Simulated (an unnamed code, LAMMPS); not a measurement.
# How settings change the result for Fe33Al30Si37 (at. %) with crystalline order left by the classical run (82 atoms), part 2 of 3

Aim: see how far forces, energy and pressure of Fe33Al30Si37 (at. %) with crystalline order left by the classical run (82 atoms) move when the settings change, and what each change costs. A setting counts as converged where the r.m.s. difference of forces stays under 1 % of the r.m.s. force.

unnamed code; Kohn-Sham DFT, PBE, PAW (set soft_2), plane waves.

The cell: 27 Fe, 25 Al and 30 Si. The quench rate of 50 K/ps is orders of magnitude faster than experiment. The network of bonds at the start is that of the classical potential that made the cell. Sampling is at Γ alone, for a cell whose shortest periodic width is 11 Å.

So far. Step 3 (Plane-wave single point): The r.m.s. force component of 0.82 eV/Å and the pressure of -0.40 GPa set the scale for the differences below.

## (4) Cutoff 300 eV

A lower cutoff means fewer plane waves; the question is what that does to the forces. It goes from 420 to 300 eV.

The input, input.yaml:

```yaml
crystal:
  lattice:
    - [11.27055, 0.0, 0.0]
    - [0.0, 11.27055, 0.0]
    - [0.0, 0.0, 11.27055]
  atoms:
    [... the 82 atom lines of step 3 ...]
magnetization:
  spin_polarized: true
kpoints:
  mp_grid: { grid: [1, 1, 1] }
hamiltonian:
  xc: pbe
scf:
  occupations: { method: fermi_dirac, width: 0.05 }
output:
  forces: true
  stress: true
  populations: true
  dos:
    method: { smearing: { sigma: 0.1 } }
    de: 0.1
    projected: { site_lists: { Al: [Al], Fe: [Fe], Si: [Si] } }
  eigenvalues: true
basis:
  ecutwfc: "300 eV"
```

Started as:

```
> dft run input.yaml --threads 4 --pin off --max-ram 8192MiB --backend cpu --events-out ev --progress --plain --runs-dir out
```

Numbers of over 12 decimals in the logs are rounded to 6 here.

The log of the run:

```text
Warning: basis.ecutwfc = 300 eV is below the records' recommended 420 eV, and the density's cutoff is lower with it unless basis.ecutrho_ratio is high enough to keep the records' density cutoff: compare with a run at a higher cutoff
[...]
Crystal: 82 atoms, lattice volume = 1431.645 Å³
Basis set: ecut = 300 eV, 16879 PW (Γ), exchange–correlation on 128×128×128 points (8 copies of the dense FFT grid, shifted against one another)
Bands: 426, of which v1, the nominal top of the filled ones, is band 314 counted from 1 (313 counted from 0)
Symmetry: 1 space group operations
[...]
k-points: 1
[...]
Starting moments: Σ|m| = 59.4 μB on 27 of 82 sites
[...]
SCF iter   1: F=—  HF=-153504.676398 eV  |F-HF|=—  |Δ(HF+E_count)|=         —  Δρ=1.38e-1 (↑2.57e-2 ↓1.38e-1)  dr2=1.41e3  dr2_m=5.55e1  M=22.243 μB ∫|m|=28.684 μB  β_m=0.30  ethr=3.10e-3  ⟨swp⟩=7.0  Hψ=3628  notcnv=0  defer=58
[...]
SCF iter  48: F=-153449.683969 eV  HF=-153449.683969 eV  |F-HF|=1.05e-8  |Δ(HF+E_count)|=   1.75e-9  Δρ=7.29e-7 (↑5.92e-7 ↓7.29e-7)  dr2=3.47e-8  dr2_m=1.54e-9  M=44.074 μB ∫|m|=52.684 μB  ethr=1.59e-11  ⟨swp⟩=12.0  Hψ=3847  notcnv=0
SCF 1 converged in 48 iterations: F = -153449.683969 eV  dr2 = 3.47e-8
[...]
SCF converged after 48 iterations
Magnetization: 44.0736 μB (335.5368 up, 291.4632 down)
Absolute magnetization: 52.7032 μB (∫|ρ↑−ρ↓|, with the PAW one-centre terms)
[...]
Per-site moments (μB) at R_I (Å): [(1.494868, 0.897380), (1.473829, 0.938250), (1.613135, 0.914311), (1.775548, 0.937413), (1.841817, 0.942007), [...]
Free energy (F): -153449.683969 eV
[...]
Internal energy: -153449.197974 eV  (E = F + TS)
E sigma→0 (E₀):  -153449.440971 eV
Entropy (-TS):   -0.485994 eV (-5.927 meV/atom)
Fermi energy:    8.687973 eV
[...]
--- Forces (eV/Å), atoms counted from 1 ---
  atom   1  Fe    -1.48738406     0.63419247    -0.99433611
  atom   2  Fe     0.87692962    -0.60856945     0.08259606
  atom   3  Fe    -0.74481142    -0.18760890    -1.22595283
  atom   4  Fe     0.58640746     0.03589284    -0.15296613
  atom   5  Fe    -1.08355891     0.18250869    -0.44023292
  atom   6  Fe    -0.83885031    -0.52517283     0.51176478
  atom   7  Fe    -1.83982806    -0.16919217    -0.30441936
  atom   8  Fe    -1.76816515     0.65012513     0.34461723
  atom   9  Fe     1.26247374    -0.30983100    -0.01800605
  atom  10  Fe     0.34183060    -0.20111884    -0.42864441
  atom  11  Fe     2.30159857     0.09009614    -0.11109525
  atom  12  Fe    -1.67814993     0.00916051     1.10946699
  atom  13  Fe    -0.20155103    -0.02358359     0.20899421
  atom  14  Fe     1.64695138     0.02827358     0.26218862
[...]
atom  81  Si     2.17299509     0.30686810     0.21131204
  atom  82  Si    -1.25938693    -0.67863003    -0.12237820
  max |Σ_I F_I| component: 1.05e-4 eV/Å
--- Stress (GPa, compression-positive) ---
        3.242722      -0.882042      -0.304050
       -0.882041      -1.181187       0.266246
       -0.304050       0.266245      -0.923456
  P = ⅓ Tr σ = 0.3794 GPa (3.794 kbar)
--- Band table (eV) ---
[...]
--- Löwdin populations: 82 sites ---
  site symbol       q [e]    m [muB]
     0     Fe     15.6886     1.5812
     1     Fe     15.6882     1.5259
     2     Fe     15.6632     1.7137
[...]
81     Si      4.1379    -0.0966
  spilling = 0.011278 (of n_electrons = 627.000000)
```

Wall time 2.8 min (4 threads of Arm Neoverse N1, shared host); peak memory 2.2 GiB; 11 min of CPU time.

The program notes that the cutoff lies under the one recommended for these potentials.

Forces differ from the reference by 44 meV/Å r.m.s., 5.4 % of their size, far over a tolerance of 1 %; the energy by +150 meV/atom and the pressure by +0.77 GPa. The setting is coarser than the default on purpose.

## (5) Functional revPBE

This functional strengthens the gradient correction of exchange, which tends to weaken binding against PBE.

This step: Kohn-Sham DFT, revPBE, PAW (set soft_2), plane waves (unnamed code).

Changes to input.yaml since step 4:

```diff
@@ -12,3 +12,3 @@
 hamiltonian:
-  xc: pbe
+  xc: revpbe
 scf:
@@ -18,3 +18,3 @@
   stress: true
-  populations: true
+  populations: intrinsic
   dos:
@@ -24,3 +24 @@
   eigenvalues: true
-basis:
-  ecutwfc: "300 eV"
```

The log of the run:

```text
[...]
Crystal: 82 atoms, lattice volume = 1431.645 Å³
Basis set: ecut = 420 eV, 28017 PW (Γ), exchange–correlation on 160×160×160 points (8 copies of the dense FFT grid, shifted against one another)
Bands: 426, of which v1, the nominal top of the filled ones, is band 314 counted from 1 (313 counted from 0)
Symmetry: 1 space group operations
[...]
k-points: 1
[...]
Starting moments: Σ|m| = 59.4 μB on 27 of 82 sites
[...]
SCF iter   1: F=—  HF=-153729.096533 eV  |F-HF|=—  |Δ(HF+E_count)|=         —  Δρ=1.39e-1 (↑2.59e-2 ↓1.39e-1)  dr2=1.44e3  dr2_m=5.65e1  M=21.920 μB ∫|m|=28.358 μB  β_m=0.30  ethr=3.10e-3  ⟨swp⟩=7.0  Hψ=3811  notcnv=0  defer=63
[...]
SCF iter   3: F=—  HF=-153696.010564 eV  |F-HF|=—  |Δ(HF+E_count)|=    2.06e1  Δρ=7.70e-2 (↑7.49e-2 ↓7.70e-2)  dr2=6.72e2  dr2_m=1.39e1  M=30.213 μB ∫|m|=35.716 μB  β_m=0.30  ethr=3.10e-3  ⟨swp⟩=4.0  Hψ=1826  notcnv=0  defer=114
[...]
SCF iter  13: F=—  HF=-153672.976367 eV  |F-HF|=—  |Δ(HF+E_count)|=   2.66e-2  Δρ=6.08e-3 (↑4.70e-3 ↓6.08e-3)  dr2=1.60e0  dr2_m=1.26e-1  M=43.082 μB ∫|m|=51.643 μB  β_m=0.30  ethr=3.30e-4  ⟨swp⟩=2.0  Hψ=998  notcnv=0  defer=117
[...]
SCF iter  15: F=—  HF=-153672.947712 eV  |F-HF|=—  |Δ(HF+E_count)|=   2.53e-1  Δρ=3.87e-3 (↑3.46e-3 ↓3.87e-3)  dr2=4.89e-1  dr2_m=1.05e-1  M=43.394 μB ∫|m|=51.977 μB  β_m=0.14  ethr=2.55e-4  ⟨swp⟩=4.5  Hψ=1101  notcnv=0  defer=117
[...]
SCF iter  54: F=—  HF=-153673.015586 eV  |F-HF|=—  |Δ(HF+E_count)|=   1.78e-8  Δρ=2.42e-6 (↑9.03e-7 ↓2.42e-6)  dr2=1.93e-7  dr2_m=1.18e-8  M=44.317 μB ∫|m|=53.284 μB  β_m=0.21  ethr=1.59e-11  ⟨swp⟩=3.0  Hψ=1871  notcnv=0
SCF iter  55: F=-153673.015586 eV  HF=-153673.015586 eV  |F-HF|=6.66e-9  |Δ(HF+E_count)|=   1.14e-8  Δρ=7.63e-7 (↑5.43e-7 ↓7.63e-7)  dr2=3.54e-8  dr2_m=1.50e-9  M=44.317 μB ∫|m|=53.284 μB  ethr=1.59e-11  ⟨swp⟩=2.0  Hψ=2231  notcnv=0
SCF 1 converged in 55 iterations: F = -153673.015586 eV  dr2 = 3.54e-8
[...]
SCF converged after 55 iterations
Magnetization: 44.3169 μB (335.6584 up, 291.3416 down)
Absolute magnetization: 53.3036 μB (∫|ρ↑−ρ↓|, with the PAW one-centre terms)
[...]
Per-site moments (μB) at R_I (Å): [(1.497497, 0.897380), (1.483316, 0.938250), (1.627567, 0.914311), (1.790366, 0.937413), (1.859847, 0.942007), (1.676999, [...]
Free energy (F): -153673.015586 eV
[...]
Internal energy: -153672.545261 eV  (E = F + TS)
E sigma→0 (E₀):  -153672.780424 eV
Entropy (-TS):   -0.470325 eV (-5.736 meV/atom)
Fermi energy:    8.777863 eV
[...]
Σ components = -153673.015586   (vs F -153673.015586, Δ=0.00e0)
--- Forces (eV/Å), atoms counted from 1 ---
  atom   1  Fe    -1.55845489     0.62768396    -0.92581576
  atom   2  Fe     0.98452327    -0.66700555     0.08193871
  atom   3  Fe    -0.74231605    -0.18792856    -1.20778696
  atom   4  Fe     0.64808969    -0.07984398    -0.12115866
[...]
atom  82  Si    -1.30636043    -0.70717366    -0.11312493
  max |Σ_I F_I| component: 4.16e-5 eV/Å
--- Stress (GPa, compression-positive) ---
        4.215953      -0.880253      -0.312832
       -0.880252      -0.395071       0.269795
       -0.312832       0.269795      -0.071121
  P = ⅓ Tr σ = 1.2499 GPa (12.499 kbar)
--- Band table (eV) ---
[...]
--- intrinsic populations: 82 sites ---
  site symbol       q [e]    m [muB]
     0     Fe     15.8374     1.5583
     1     Fe     15.8374     1.5083
     2     Fe     15.7961     1.7096
[...]
81     Si      4.2054    -0.1011
  spilling = -0.000000 (of n_electrons = 627.000000)
```

The job ended after 4.8 min (4 threads; peak memory 3.4 GiB; 19 min of CPU time).

Forces differ from the reference by 59 meV/Å r.m.s., 7.1 % of their size; the pressure by +1.6 GPa.

## (6) Dispersion D3(BJ)

Semilocal functionals miss long-range dispersion, so a term for it is added. Such a term doesn't depend on the density, so the levels stay.

This step: Kohn-Sham DFT, PBE+D3(BJ), PAW (set soft_2), plane waves (unnamed code).

Changes to input.yaml since step 5:

```diff
@@ -12,3 +12,4 @@
 hamiltonian:
-  xc: revpbe
+  xc: pbe
+  dispersion: d3bj
 scf:
```

The log of the run:

```text
[...]
Crystal: 82 atoms, lattice volume = 1431.645 Å³
Basis set: ecut = 420 eV, 28017 PW (Γ), exchange–correlation on 160×160×160 points (8 copies of the dense FFT grid, shifted against one another)
Bands: 426, of which v1, the nominal top of the filled ones, is band 314 counted from 1 (313 counted from 0)
Symmetry: 1 space group operations
[...]
k-points: 1
[...]
Starting moments: Σ|m| = 59.4 μB on 27 of 82 sites
[...]
SCF iter   1: F=—  HF=-153544.019260 eV  |F-HF|=—  |Δ(HF+E_count)|=         —  Δρ=1.39e-1 (↑2.55e-2 ↓1.39e-1)  dr2=1.43e3  dr2_m=5.69e1  M=21.791 μB ∫|m|=28.202 μB  β_m=0.30  ethr=3.10e-3  ⟨swp⟩=7.0  Hψ=3810  notcnv=0  defer=62
[...]
SCF iter   3: F=—  HF=-153510.860163 eV  |F-HF|=—  |Δ(HF+E_count)|=    2.04e1  Δρ=7.79e-2 (↑7.53e-2 ↓7.79e-2)  dr2=6.84e2  dr2_m=1.45e1  M=29.659 μB ∫|m|=35.113 μB  β_m=0.30  ethr=3.10e-3  ⟨swp⟩=4.0  Hψ=1827  notcnv=0  defer=114
[...]
SCF iter  13: F=—  HF=-153487.140607 eV  |F-HF|=—  |Δ(HF+E_count)|=   2.22e-2  Δρ=6.11e-3 (↑4.61e-3 ↓6.11e-3)  dr2=1.65e0  dr2_m=1.36e-1  M=42.503 μB ∫|m|=50.709 μB  β_m=0.30  ethr=3.13e-4  ⟨swp⟩=4.0  Hψ=1088  notcnv=0  defer=118
[...]
SCF iter  15: F=—  HF=-153487.110987 eV  |F-HF|=—  |Δ(HF+E_count)|=   2.23e-1  Δρ=4.19e-3 (↑3.41e-3 ↓4.19e-3)  dr2=6.00e-1  dr2_m=1.09e-1  M=42.829 μB ∫|m|=51.061 μB  β_m=0.14  ethr=2.63e-4  ⟨swp⟩=3.5  Hψ=1246  notcnv=0  defer=117
[...]
SCF iter  48: F=—  HF=-153487.148044 eV  |F-HF|=—  |Δ(HF+E_count)|=   2.60e-8  Δρ=1.50e-6 (↑9.85e-7 ↓1.50e-6)  dr2=1.34e-7  dr2_m=5.09e-9  M=43.740 μB ∫|m|=52.297 μB  β_m=0.20  ethr=1.59e-11  ⟨swp⟩=13.0  Hψ=4011  notcnv=0
SCF iter  49: F=-153487.148044 eV  HF=-153487.148044 eV  |F-HF|=1.02e-8  |Δ(HF+E_count)|=   1.22e-8  Δρ=8.00e-7 (↑6.61e-7 ↓8.00e-7)  dr2=5.06e-8  dr2_m=3.88e-9  M=43.740 μB ∫|m|=52.297 μB  ethr=1.59e-11  ⟨swp⟩=2.0  Hψ=2025  notcnv=0
WARN: dispersion: an atom stands within reach of a switch of its C6 between two reference coordination numbers of its element: through that C6 alone, e_disp changes by 0.025 eV or more while the distances to its neighbours run over a stretch of 0.05 Å that contains this geometry (sites counted from 0 in the run's list of atoms or, [...]
SCF 1 converged in 49 iterations: F = -153487.148044 eV  dr2 = 5.06e-8
[...]
SCF converged after 49 iterations
Magnetization: 43.7401 μB (335.3700 up, 291.6300 down)
Absolute magnetization: 52.3160 μB (∫|ρ↑−ρ↓|, with the PAW one-centre terms)
[...]
Per-site moments (μB) at R_I (Å): [(1.477213, 0.897380), (1.456544, 0.938250), (1.593144, 0.914311), (1.759540, 0.937413), (1.823021, 0.942007), [...]
Free energy (F): -153487.148044 eV
[...]
Internal energy: -153486.663399 eV  (E = F + TS)
E sigma→0 (E₀):  -153486.905721 eV
Entropy (-TS):   -0.484645 eV (-5.910 meV/atom)
Fermi energy:    8.691485 eV
[...]
Σ components = -153487.148044   (vs F -153487.148044, Δ=0.00e0)
--- Forces (eV/Å), atoms counted from 1 ---
  atom   1  Fe    -1.47232813     0.60632668    -0.88795438
  atom   2  Fe     0.94597132    -0.64205938     0.08452427
  atom   3  Fe    -0.64860057    -0.13457861    -1.18307887
  atom   4  Fe     0.57888053    -0.08485070    -0.12028423
[...]
atom  82  Si    -1.11542059    -0.65019105    -0.11854204
  max |Σ_I F_I| component: 3.50e-5 eV/Å
--- Stress (GPa, compression-positive) ---
        0.250329      -0.834882      -0.319918
       -0.834881      -4.867661       0.253424
       -0.319918       0.253423      -4.640134
  P = ⅓ Tr σ = -3.0858 GPa (-30.858 kbar)
--- Band table (eV) ---
[...]
--- intrinsic populations: 82 sites ---
  site symbol       q [e]    m [muB]
     0     Fe     15.8403     1.5397
     1     Fe     15.8408     1.4836
     2     Fe     15.8023     1.6765
[...]
81     Si      4.1990    -0.0977
  spilling = 0.000000 (of n_electrons = 627.000000)
```

The job ended after 4.3 min (4 threads; peak memory 3.3 GiB).

The program notes that the dispersion model switches parameters near this geometry.

Forces differ from the reference by 60 meV/Å r.m.s., 7.3 % of their size; the pressure by -2.7 GPa. The program warns that the dispersion model switches parameters near this geometry, so part of the change in forces and pressure may be an artefact.

## (7) Cutoff 600 eV

A higher cutoff tests whether the basis of the reference is converged. It goes from 420 to 600 eV.

This step: Kohn-Sham DFT, PBE, PAW (set soft_2), plane waves (unnamed code).

input.yaml, the sections that differ from step 6:

```yaml
hamiltonian:
  xc: pbe
output:
  forces: true
  stress: true
  populations: true
  dos:
    method: { smearing: { sigma: 0.08 } }
    de: 0.1
    projected: { site_lists: { Al: [Al], Fe: [Fe], Si: [Si] } }
  eigenvalues: true
basis:
  ecutwfc: "600 eV"
# crystal, magnetization, kpoints, scf: as in step 6
```

The log of the run:

```text
[...]
Crystal: 82 atoms, lattice volume = 1431.645 Å³
Basis set: ecut = 600 eV, 47833 PW (Γ), exchange–correlation on 192×192×192 points (8 copies of the dense FFT grid, shifted against one another)
Bands: 426, of which v1, the nominal top of the filled ones, is band 314 counted from 1 (313 counted from 0)
Symmetry: 1 space group operations
[...]
k-points: 1
[...]
Starting moments: Σ|m| = 59.4 μB on 27 of 82 sites
[...]
SCF iter   1: F=—  HF=-153518.869496 eV  |F-HF|=—  |Δ(HF+E_count)|=         —  Δρ=1.39e-1 (↑2.55e-2 ↓1.39e-1)  dr2=1.43e3  dr2_m=5.69e1  M=21.792 μB ∫|m|=28.198 μB  β_m=0.30  ethr=3.10e-3  ⟨swp⟩=7.0  Hψ=3813  notcnv=0  defer=62
[...]
SCF iter   3: F=—  HF=-153485.883535 eV  |F-HF|=—  |Δ(HF+E_count)|=    2.04e1  Δρ=7.85e-2 (↑7.53e-2 ↓7.85e-2)  dr2=6.90e2  dr2_m=1.47e1  M=29.550 μB ∫|m|=35.031 μB  β_m=0.30  ethr=3.10e-3  ⟨swp⟩=4.5  Hψ=1837  notcnv=0  defer=114
[...]
SCF iter  13: F=—  HF=-153462.027008 eV  |F-HF|=—  |Δ(HF+E_count)|=   1.88e-2  Δρ=5.86e-3 (↑4.48e-3 ↓5.86e-3)  dr2=1.53e0  dr2_m=1.28e-1  M=42.504 μB ∫|m|=50.716 μB  β_m=0.30  ethr=3.19e-4  ⟨swp⟩=2.0  Hψ=1013  notcnv=0  defer=117
[...]
SCF iter  15: F=—  HF=-153462.002040 eV  |F-HF|=—  |Δ(HF+E_count)|=   2.02e-1  Δρ=4.09e-3 (↑3.35e-3 ↓4.09e-3)  dr2=5.77e-1  dr2_m=1.04e-1  M=42.820 μB ∫|m|=51.054 μB  β_m=0.14  ethr=2.45e-4  ⟨swp⟩=3.5  Hψ=1125  notcnv=0  defer=117
[...]
SCF iter  50: F=—  HF=-153462.041661 eV  |F-HF|=—  |Δ(HF+E_count)|=   3.22e-8  Δρ=2.61e-6 (↑1.09e-6 ↓2.61e-6)  dr2=2.55e-7  dr2_m=9.09e-9  M=43.753 μB ∫|m|=52.314 μB  β_m=0.22  ethr=2.30e-11  ⟨swp⟩=2.0  Hψ=906  notcnv=0  defer=117
SCF iter  51: F=-153462.041661 eV  HF=-153462.041661 eV  |F-HF|=4.22e-9  |Δ(HF+E_count)|=  8.73e-11  Δρ=6.98e-7 (↑4.00e-7 ↓6.98e-7)  dr2=1.99e-8  dr2_m=2.14e-9  M=43.752 μB ∫|m|=52.313 μB  ethr=1.59e-11  ⟨swp⟩=13.0  Hψ=4133  notcnv=0
SCF 1 converged in 51 iterations: F = -153462.041661 eV  dr2 = 1.99e-8
[...]
SCF converged after 51 iterations
Magnetization: 43.7525 μB (335.3762 up, 291.6238 down)
Absolute magnetization: 52.3328 μB (∫|ρ↑−ρ↓|, with the PAW one-centre terms)
[...]
Per-site moments (μB) at R_I (Å): [(1.477726, 0.897380), (1.457305, 0.938250), (1.593963, 0.914311), (1.760308, 0.937413), (1.823843, 0.942007), [...]
Free energy (F): -153462.041661 eV
[...]
Internal energy: -153461.557254 eV  (E = F + TS)
E sigma→0 (E₀):  -153461.799457 eV
Entropy (-TS):   -0.484407 eV (-5.907 meV/atom)
Fermi energy:    8.690815 eV
[...]
Σ components = -153462.041661   (vs F -153462.041661, Δ=0.00e0)
--- Forces (eV/Å), atoms counted from 1 ---
  atom   1  Fe    -1.48816388     0.61114122    -0.88685622
  atom   2  Fe     0.94810861    -0.64125675     0.08582245
  atom   3  Fe    -0.65843421    -0.13304810    -1.18717830
  atom   4  Fe     0.58014900    -0.08632033    -0.12531562
[...]
atom  82  Si    -1.15324492    -0.66520293    -0.11876707
  max |Σ_I F_I| component: 3.18e-5 eV/Å
--- Stress (GPa, compression-positive) ---
        2.723741      -0.871279      -0.295306
       -0.871279      -2.094727       0.267679
       -0.295307       0.267679      -1.821057
  P = ⅓ Tr σ = -0.3973 GPa (-3.973 kbar)
--- Band table (eV) ---
[...]
--- Löwdin populations: 82 sites ---
  site symbol       q [e]    m [muB]
     0     Fe     15.6718     1.5689
     1     Fe     15.6709     1.5132
     2     Fe     15.6480     1.6989
[...]
81     Si      4.1428    -0.0970
  spilling = 0.011709 (of n_electrons = 627.000000)
```

The job ended after 6.5 min (4 threads; peak memory 5.4 GiB; 26 min of CPU time).

Forces differ from the reference by 0.31 meV/Å r.m.s., 0.038 % of their size, well within a tolerance of 1 %; the energy by -1.2 meV/atom.

(Continued in part 3 of 3.)

[Logs are printed without paths, hosts, clocks, repeated set-up lines and the standing remarks that a program may print on its own settings, such as how far it seeks lower states.]

[Hosts, paths, dates, database ids (printed as entryN), source tags and the programs' standing remarks are cut or masked in the printed files.]
